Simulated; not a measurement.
# What other settings do to the phonons of BiB (model cell, started as zinc blende), part 2 of 2

Aim: a phonon run on BiB (model cell, started as zinc blende) at the usual settings, then tests of other inputs against it.

DFT PBEsol, scalar-relativistic, plane waves, PAW.

So far, highest frequency on the path or at a solved wavevector (cm⁻¹): step 3 (response at finite wavevector) 565.

The structure was built from a prototype and need not be the compound's stable phase.

In doubt: the program warns that the response may not be converged on this k-mesh, which bears on the force constants and all frequencies.

## Step 4: Test: SCF threshold 1e-05 eV

The change under test: SCF threshold 1e-05 eV. Left out, the threshold of a response run is 1e-10 eV or tighter, since second derivatives need a tighter ground state than energies do; the typed value is looser. Against the base run the input also has a 2×2×2 q mesh, its own field response in place of the typed tensors and a cap on SCF iterations.

input.yaml reads:

```yaml
crystal:
  lattice:
    - [0.0, 2.7283509561, 2.7283509561]
    - [2.7283509561, 0.0, 2.7283509561]
    - [2.7283509561, 2.7283509561, 0.0]
  atoms:
    - { symbol: B, position: [0.0, 0.0, 0.0] }
    - { symbol: Bi, position: [0.25, 0.25, 0.25] }
kpoints:
  mp_grid: { grid: [20, 20, 20] }
hamiltonian:
  xc: pbesol
scf:
  occupations: { method: fixed }
  max_iter: 90
  convergence: { dr2_threshold: 1.0e-05 }
output:
  eigenvalues: true
phonons:
  method: dfpt
  dielectric: true
  rigid_motions: translations
  qmesh: [2, 2, 2]
  temperatures: { t_max: 1000, t_step: 50 }
  qpath:
    path:
      - [[0.0, 0.0, 0.0], [-0.5, -0.5, 0.0], [-0.375, -0.375, 0.25]]
      - [[-0.375, 0.0, 0.375], [0.0, 0.0, 0.0], [0.0, 0.0, 0.5], [-0.5, -0.25, 0.25], [-0.5, -0.5, 0.0]]
    npoints: 10
```

Launch:

```
dft run input.yaml --threads 4 --pin off --max-ram 7168MiB --backend cpu --events-out ev --progress --plain --runs-dir out
```

Numbers of over 12 decimals in the logs are rounded to 6 here.

The program printed:

```text
[...]
Crystal: 2 atoms, lattice volume = 40.619 Å³
Basis set: ecut = 420 eV, 821 PW (Γ), exchange–correlation on 54×54×54 points (8 copies of the dense FFT grid, shifted against one another)
Bands: 13, of which v1, the nominal top of the filled ones, is band 9 counted from 1 (8 counted from 0)
Symmetry: 24 space group operations
k-points: 1166 of 8000 (irreducible under 4 space group operations, time reversal used)
[...]
SCF iter   1: F=—  HF=-12393.105503 eV  |F-HF|=—  |Δ(HF+E_count)|=         —  Δρ=6.50e-3  dr2=3.02e-2  ethr=1.77e-3  ⟨swp⟩=4.1  Hψ=69079  notcnv=0  defer=1815
[...]
SCF iter   6: F=-12393.096854 eV  HF=-12393.096854 eV  |F-HF|=4.83e-9  |Δ(HF+E_count)|=   4.49e-8  Δρ=3.84e-6  dr2=6.82e-9  ethr=8.56e-10  ⟨swp⟩=12.1  Hψ=131608  notcnv=0
SCF 1 converged in 6 iterations: F = -12393.096854 eV  dr2 = 6.82e-9
[...]
Bands: 10, of which v1, the nominal top of the filled ones, is band 9 counted from 1 (8 counted from 0)
k-points: 1012
[...]
Eigensolver: Dense (1012 Hₖ)
SCF iter   1: F=—  HF=-12393.095512 eV  |F-HF|=—  |Δ(HF+E_count)|=         —  Δρ=8.92e-5  dr2=6.28e-7  ethr=1.00e-1
[...]
SCF iter   3: F=-12393.095513 eV  HF=-12393.095513 eV  |F-HF|=1.12e-9  |Δ(HF+E_count)|=   2.86e-7  Δρ=5.64e-6  dr2=7.94e-9  ethr=7.16e-10
SCF 1 converged in 3 iterations: F = -12393.095513 eV  dr2 = 7.94e-9
[...]
SCF converged after 6 iterations
Free energy (F): -12393.096854 eV
[...]
Internal energy: -12393.096854 eV  (E = F + TS)
E sigma→0 (E₀):  -12393.096854 eV
Fermi energy:    10.717323 eV
[...]
--- Band table (eV; the first three rows and the last of 1166) ---
  k-point 0: bands = [... 5 lower, -3.5917, 10.7173, 10.7173, 10.7173, 11.1583, 13.5115, 13.5115, 13.5115]
  k-point 1: bands = [... 5 lower, -3.5588, 10.0515, 10.6459, 10.6459, 11.5662, 13.5908, 13.5974, 13.5974]
  k-point 2: bands = [... 5 lower, -3.4606, 9.0734, 10.4597, 10.4597, 11.8001, 13.8210, 13.8210, 13.8778]
  k-point 1165: bands = [... 5 lower, -0.4702, 3.1585, 6.0276, 6.4427, 14.0839, 14.5518, 15.8285, 16.7119]
[...]
ASR residual: 5.014e-3 → 0.000e0 eV/Å²; symmetrization residual: 1.704e-7 eV/Å²
  ASR residual per site (eV/Å²): 4.06e-4 5.01e-3
  Γ frequencies (cm⁻¹): 0.00 0.00 0.00 529.54 529.54 529.54
  ε∞ (high-frequency dielectric tensor):
       17.581066    -0.000000    -0.000000
       -0.000000    17.581066     0.000000
       -0.000000     0.000000    17.581066
  ε⁰ (static dielectric tensor: ions relaxed, cell fixed):
       18.169291    -0.000000    -0.000000
       -0.000000    18.169291     0.000000
       -0.000000     0.000000    18.169291
  ε⁰ − ε∞ (ionic part):
        0.588225    -0.000000    -0.000000
       -0.000000     0.588225     0.000000
       -0.000000     0.000000     0.588225
[...]
Born effective charges Z* (e; rows j = field, columns β = displacement):
    site 0:
        -1.18301    0.00000    0.00000
        -0.00000   -1.18301   -0.00000
        -0.00000   -0.00000   -1.18301
    site 1:
         1.18301   -0.00000   -0.00000
         0.00000    1.18301    0.00000
         0.00000    0.00000    1.18301
  Z* charge neutrality: 3.221e-5 e pre-enforcement
[...]
optical modes at Γ without the LO–TO term, one row a degenerate level:
      ω (cm⁻¹)  modes    IR ((D/Å)²/amu)
        529.54      3             9.4241
  optical modes at Γ + LO–TO along q̂ = [1.0000, 0.0000, 0.0000]:
      ω (cm⁻¹)  modes    IR ((D/Å)²/amu)
        529.54      2             6.2827
        538.33      1             3.1414
  optical modes at Γ + LO–TO along q̂ = [0.0000, 1.0000, 0.0000]:
      ω (cm⁻¹)  modes    IR ((D/Å)²/amu)
        529.54      2             6.2827
        538.33      1             3.1414
  optical modes at Γ + LO–TO along q̂ = [0.0000, 0.0000, 1.0000]:
      ω (cm⁻¹)  modes    IR ((D/Å)²/amu)
        529.54      2             6.2827
        538.33      1             3.1414
--- Phonons (arbitrary-q DFPT): 3 irreducible q on the 2×2×2 mesh ---
[...]
interpolated dispersion: 63 rows × 6 modes
[...]
```

It took 1.8 min on 4 threads of Intel Xeon 6975P-C (Granite Rapids), shared host; peak memory 2.9 GiB.

This step gave:

* sum-rule residual before enforcement: 0.005014 eV/Å²
* miss of the charge sum rule: 3.22e-5 e
* estimated error of the dielectric tensor: 0.05237
* estimated error of the Born charges: 0.02513 e
* mean frequency: 309.7 cm⁻¹
* Debye temperature (second moment): 702 K
* logarithmic mean frequency: 214.9 cm⁻¹
* largest Born charge (third of the trace): -1.183 e
* lowest mode on the q mesh (acoustic modes at Γ apart): 61.15 cm⁻¹
* zero-point energy per atom: 57.6 meV
* heat capacity at 300 K: 19.78 J/(mol atoms K)
* vibrational entropy at 300 K: 27.16 J/(mol atoms K)
* edges of the widest gap between branches, on path and mesh: 156.9, 494.5 cm⁻¹

Frequencies (cm⁻¹) solved at each irreducible wavevector; negative means imaginary. Frequencies by wavevector, by row:

| q in reciprocal lattice units | star | mode 1 | mode 2 | mode 3 | mode 4 | mode 5 | mode 6 |
| --- | --- | --- | --- | --- | --- | --- | --- |
| 0 0 0 | 1 | 0 | 0 | 0 | 529.5 | 529.5 | 529.5 |
| 0 0 -0.5 | 4 | 61.1 | 61.1 | 153.6 | 516.7 | 516.7 | 548.6 |
| 0 -0.5 -0.5 | 3 | 84.2 | 84.2 | 156.9 | 494.5 | 494.5 | 564.9 |

Without the LO-TO term. Patterns of degenerate modes are one choice out of their space. Modes at Γ, with each element's share of the kinetic energy:

| mode | frequency (cm⁻¹) | symmetry | B % | Bi % |
| --- | --- | --- | --- | --- |
| 1 | 0.0 | acoustic | 5 | 95 |
| 2 | 0.0 | acoustic | 5 | 95 |
| 3 | 0.0 | acoustic | 5 | 95 |
| 4 | 529.5 | T2 | 95 | 5 |
| 5 | 529.5 | T2 | 95 | 5 |
| 6 | 529.5 | T2 | 95 | 5 |

With SCF threshold 1e-05 eV the modes at Γ move by less than 0.1 cm⁻¹. The program converged the ground state far past the typed threshold, as a response run does, so the frequencies hardly move; the sum-rule residuals can still show it.

The log warns of the k mesh: “the force constants stand on the 20×20×20 k-mesh, whose period is 10.14 times the interband length at k = (0.0000, 0.0000, 0.0000), direct gap 0.441 eV, under 14: take them and everything formed from them as unconverged”.

## Step 5: Test: SCF threshold 1e-07 eV

The change under test: SCF threshold 1e-07 eV. Left out, the threshold of a response run is 1e-10 eV or tighter, since second derivatives need a tighter ground state than energies do; the typed value is looser. Against the base run the input also has a 2×2×2 q mesh and its own field response in place of the typed tensors.

input.yaml: that of step 4 with these lines changed.

```diff
@@ -14,4 +14,3 @@
   occupations: { method: fixed }
-  max_iter: 90
-  convergence: { dr2_threshold: 1.0e-05 }
+  convergence: { dr2_threshold: 1.0e-07 }
 output:
```

The program printed:

```text
[...]
Crystal: 2 atoms, lattice volume = 40.619 Å³
Basis set: ecut = 420 eV, 821 PW (Γ), exchange–correlation on 54×54×54 points (8 copies of the dense FFT grid, shifted against one another)
Bands: 13, of which v1, the nominal top of the filled ones, is band 9 counted from 1 (8 counted from 0)
Symmetry: 24 space group operations
k-points: 1166 of 8000 (irreducible under 4 space group operations, time reversal used)
[...]
SCF iter   1: F=—  HF=-12393.105503 eV  |F-HF|=—  |Δ(HF+E_count)|=         —  Δρ=6.50e-3  dr2=3.02e-2  ethr=1.77e-3  ⟨swp⟩=4.1  Hψ=69079  notcnv=0  defer=1815
[...]
SCF iter   6: F=-12393.096854 eV  HF=-12393.096854 eV  |F-HF|=4.82e-9  |Δ(HF+E_count)|=   4.49e-8  Δρ=3.84e-6  dr2=6.79e-9  ethr=5.56e-10  ⟨swp⟩=11.9  Hψ=125200  notcnv=0
SCF 1 converged in 6 iterations: F = -12393.096854 eV  dr2 = 6.79e-9
  Residual-converged pass: ⟨swp⟩=1.0  Hψ=19842  notcnv=0  max |occ|·‖R‖ = 7.1e-9 eV (tolerance 1.0e-8 eV)  dr2=6.79e-9  dr2_onsite=7.92e-10  max |Δocc| = 0.0e0
[...]
Bands: 10, of which v1, the nominal top of the filled ones, is band 9 counted from 1 (8 counted from 0)
k-points: 1012
[...]
Eigensolver: Dense (1012 Hₖ)
SCF iter   1: F=—  HF=-12393.095516 eV  |F-HF|=—  |Δ(HF+E_count)|=         —  Δρ=8.93e-5  dr2=6.29e-7  ethr=1.00e-1
[...]
SCF iter   3: F=-12393.095517 eV  HF=-12393.095517 eV  |F-HF|=1.14e-9  |Δ(HF+E_count)|=   2.87e-7  Δρ=5.64e-6  dr2=7.98e-9  ethr=7.16e-10
SCF 1 converged in 3 iterations: F = -12393.095517 eV  dr2 = 7.98e-9
[...]
SCF converged after 6 iterations
Free energy (F): -12393.096854 eV
[...]
Internal energy: -12393.096854 eV  (E = F + TS)
E sigma→0 (E₀):  -12393.096854 eV
Fermi energy:    10.717323 eV
[...]
--- Band table (eV; the first three rows and the last of 1166) ---
  k-point 0: bands = [... 5 lower, -3.5917, 10.7173, 10.7173, 10.7173, 11.1583, 13.5115, 13.5115, 13.5115]
  k-point 1: bands = [... 5 lower, -3.5588, 10.0515, 10.6459, 10.6459, 11.5662, 13.5908, 13.5974, 13.5974]
  k-point 2: bands = [... 5 lower, -3.4606, 9.0734, 10.4597, 10.4597, 11.8001, 13.8210, 13.8210, 13.8778]
  k-point 1165: bands = [... 5 lower, -0.4702, 3.1585, 6.0276, 6.4427, 14.0839, 14.5518, 15.8285, 16.7119]
[...]
ASR residual: 4.999e-3 → 0.000e0 eV/Å²; symmetrization residual: 1.906e-8 eV/Å²
  ASR residual per site (eV/Å²): 4.05e-4 5.00e-3
  Γ frequencies (cm⁻¹): 0.00 0.00 0.00 529.54 529.54 529.54
  ε∞ (high-frequency dielectric tensor):
       17.581069     0.000000     0.000000
        0.000000    17.581069     0.000000
        0.000000     0.000000    17.581069
  ε⁰ (static dielectric tensor: ions relaxed, cell fixed):
       18.169297    -0.000000     0.000000
       -0.000000    18.169297     0.000000
        0.000000     0.000000    18.169297
  ε⁰ − ε∞ (ionic part):
        0.588229    -0.000000     0.000000
       -0.000000     0.588229     0.000000
        0.000000     0.000000     0.588229
[...]
Born effective charges Z* (e; rows j = field, columns β = displacement):
    site 0:
        -1.18301    0.00000   -0.00000
         0.00000   -1.18301   -0.00000
        -0.00000   -0.00000   -1.18301
    site 1:
         1.18301   -0.00000    0.00000
        -0.00000    1.18301    0.00000
         0.00000    0.00000    1.18301
  Z* charge neutrality: 3.895e-5 e pre-enforcement
[...]
optical modes at Γ without the LO–TO term, one row a degenerate level:
      ω (cm⁻¹)  modes    IR ((D/Å)²/amu)
        529.54      3             9.4241
  optical modes at Γ + LO–TO along q̂ = [1.0000, 0.0000, 0.0000]:
      ω (cm⁻¹)  modes    IR ((D/Å)²/amu)
        529.54      2             6.2827
        538.33      1             3.1414
  optical modes at Γ + LO–TO along q̂ = [0.0000, 1.0000, 0.0000]:
      ω (cm⁻¹)  modes    IR ((D/Å)²/amu)
        529.54      2             6.2827
        538.33      1             3.1414
  optical modes at Γ + LO–TO along q̂ = [0.0000, 0.0000, 1.0000]:
      ω (cm⁻¹)  modes    IR ((D/Å)²/amu)
        529.54      2             6.2827
        538.33      1             3.1414
--- Phonons (arbitrary-q DFPT): 3 irreducible q on the 2×2×2 mesh ---
[...]
interpolated dispersion: 63 rows × 6 modes
[...]
```

Elapsed: 2 min, on 4 threads; peak memory 2.9 GiB.

This step gave:

```
sum-rule residual before enforcement     : 0.004999 eV/Å²
miss of the charge sum rule              : 3.90e-5 e
estimated error of the dielectric tensor : 0.05234
estimated error of the Born charges      : 0.02514 e
```

Frequencies (cm⁻¹) solved at each irreducible wavevector; negative means imaginary. Frequencies by wavevector, by row:

| q in reciprocal lattice units | star | mode 1 | mode 2 | mode 3 | mode 4 | mode 5 | mode 6 |
| --- | --- | --- | --- | --- | --- | --- | --- |
| 0 0 0 | 1 | 0 | 0 | 0 | 529.5 | 529.5 | 529.5 |
| 0 0 -0.5 | 4 | 61.1 | 61.1 | 153.6 | 516.7 | 516.7 | 548.6 |
| 0 -0.5 -0.5 | 3 | 84.2 | 84.2 | 156.9 | 494.5 | 494.5 | 564.9 |

Without the LO-TO term. Patterns of degenerate modes are one choice out of their space. The modes at Γ (shares of kinetic energy by element, %):

| mode | frequency (cm⁻¹) | symmetry | B % | Bi % |
| --- | --- | --- | --- | --- |
| 1 | 0.0 | acoustic | 5 | 95 |
| 2 | 0.0 | acoustic | 5 | 95 |
| 3 | 0.0 | acoustic | 5 | 95 |
| 4 | 529.5 | T2 | 95 | 5 |
| 5 | 529.5 | T2 | 95 | 5 |
| 6 | 529.5 | T2 | 95 | 5 |

With SCF threshold 1e-07 eV the modes at Γ move by less than 0.1 cm⁻¹.

The log warns of the k mesh: “the force constants stand on the 20×20×20 k-mesh, whose period is 10.14 times the interband length at k = (0.0000, 0.0000, 0.0000), direct gap 0.441 eV, under 14: take them and everything formed from them as unconverged”.

## Step 6: Outcome

| Item | Value |
| --- | --- |
| highest optical mode at the zone centre (no LO-TO term), base | 530 cm⁻¹ |
| lowest optical zone-centre mode, base | 530 cm⁻¹ |
| highest optical mode at the zone centre (no LO-TO term), SCF threshold 1e-05 eV | 530 cm⁻¹ |
| lowest optical zone-centre mode, SCF threshold 1e-05 eV | 530 cm⁻¹ |
| highest optical mode at the zone centre (no LO-TO term), SCF threshold 1e-07 eV | 530 cm⁻¹ |
| lowest optical zone-centre mode, SCF threshold 1e-07 eV | 530 cm⁻¹ |

With SCF threshold 1e-05 eV the modes at Γ move by less than 0.1 cm⁻¹. The program converged the ground state far past the typed threshold, as a response run does, so the frequencies hardly move; the sum-rule residuals can still show it. With SCF threshold 1e-07 eV the modes at Γ move by less than 0.1 cm⁻¹. With the field response the log warns that the k mesh is coarse for the force constants too, so the frequencies may not be converged. The program warns that the interpolation holds no quadrupole term, so branches close to Γ can be off in this crystal. Spin-orbit coupling is left out, which can matter for the heavy elements here. The starting cell was built on a prototype and not taken from a measurement, so the phase need not exist. These are harmonic frequencies at zero temperature: anharmonic shifts, linewidths and thermal expansion are left out.

[Logs are printed without paths, hosts, clocks, repeated set-up lines and the standing remarks that a program may print on its own settings, such as how far it seeks lower states.]

[Hosts, paths, dates, database ids (printed as entryN), source tags and the programs' standing remarks are cut or masked in the printed files.]
